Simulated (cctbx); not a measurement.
## Lattice, Laue class and space group of a new crystal

Cell: a = 4.1580 Å, b = 4.1580 Å, c = 6.1070 Å, α = 90.00°, β = 90.00°, γ = 90.00°. Expected content of the cell: Bi1 Te1 Ag1 S1.

Simulated single-crystal data (cctbx): synchrotron X-rays, λ = 0.6889 Å, to d = 0.6 Å, 70 % of the full sphere, strongest reflection 5000 counts, noise from counting, a 1.5 % proportional error and a noise floor of 4 counts (s.d.); no absorption.

A first pass over the reflections prints:

```text
1399 reflections to d = 0.602 A
centring   violations  <I/sigma> of those
    A        509 of   683     11.7
    B        514 of   685     11.8
    C        697 of   706     10.7
    I        345 of   685      6.1
    R        705 of   940     12.0
    F        860 of  1037     11.4
Laue class    unique    Rint  (classes that these axes allow; Friedel mates merged)
P -1              932   0.031
P 1 2/m 1         561   0.034
P 1 1 2/m         541   0.034
P 2/m 1 1         558   0.034
P m m m           333   0.037
P 4/m             281   0.037
P 4/m m m         190   0.039
space group    extra absences  I>4sigma  <I/sigma>
P 4 2 2                 0          0         -  acentric
P 42 2 2                5          0       1.6  acentric
P 4 m m                 0          0         -  acentric
P -4 2 m                0          0         -  acentric
P -4 m 2                0          0         -  acentric
P 4/m m m               0          0         -  centric
Wilson B = 1.22 A^2   <|E^2-1|> = 0.749 (0.968 centric, 0.736 acentric)   E^2>4: 0.0 %
shell (A)         n   <I/sigma>
 6.11 - 1.20     33     42.2
 1.20 - 0.95     26     37.5
 0.95 - 0.83     21     31.1
 0.83 - 0.76     24     30.8
 0.76 - 0.70     22     26.8
 0.70 - 0.66     20     23.3
 0.66 - 0.63     24     22.5
 0.63 - 0.60     20     15.3
```

Q: Read the symmetry from these tables.

Every centring test has many violations, so the lattice is primitive.

Rint stays low (0.031 to 0.039) up to P 4/m m m, the highest class in these axes.

6 settings pass the absence test. The most absences obeyed, 5, belong to P 42 2 2 alone.

⟨|E²−1|⟩ = 0.749 leans to a non-centrosymmetric structure. Here that hint misleads: the statistic assumes many like atoms on general positions, and few, heavy or special-position atoms break it. The Wilson B of 1.22 Å² means U ≈ 0.0155 Å².

The true group is P4/mmm (no. 123), Laue class 4/mmm, centrosymmetric. It passes the tests but isn't the first choice, because the arrangement of the atoms makes further classes of reflections very weak or absent.

The model is made up (kin elements in a known structure type, no relaxation), so it says nothing on whether the phase exists.

Measured cost: 0.66 s on 1 thread of Arm Neoverse N1, shared host (cctbx, space-group search, AgBiTeS).

[Logs are printed without paths, hosts, clocks, repeated set-up lines and the standing remarks that a program may print on its own settings, such as how far it seeks lower states.]
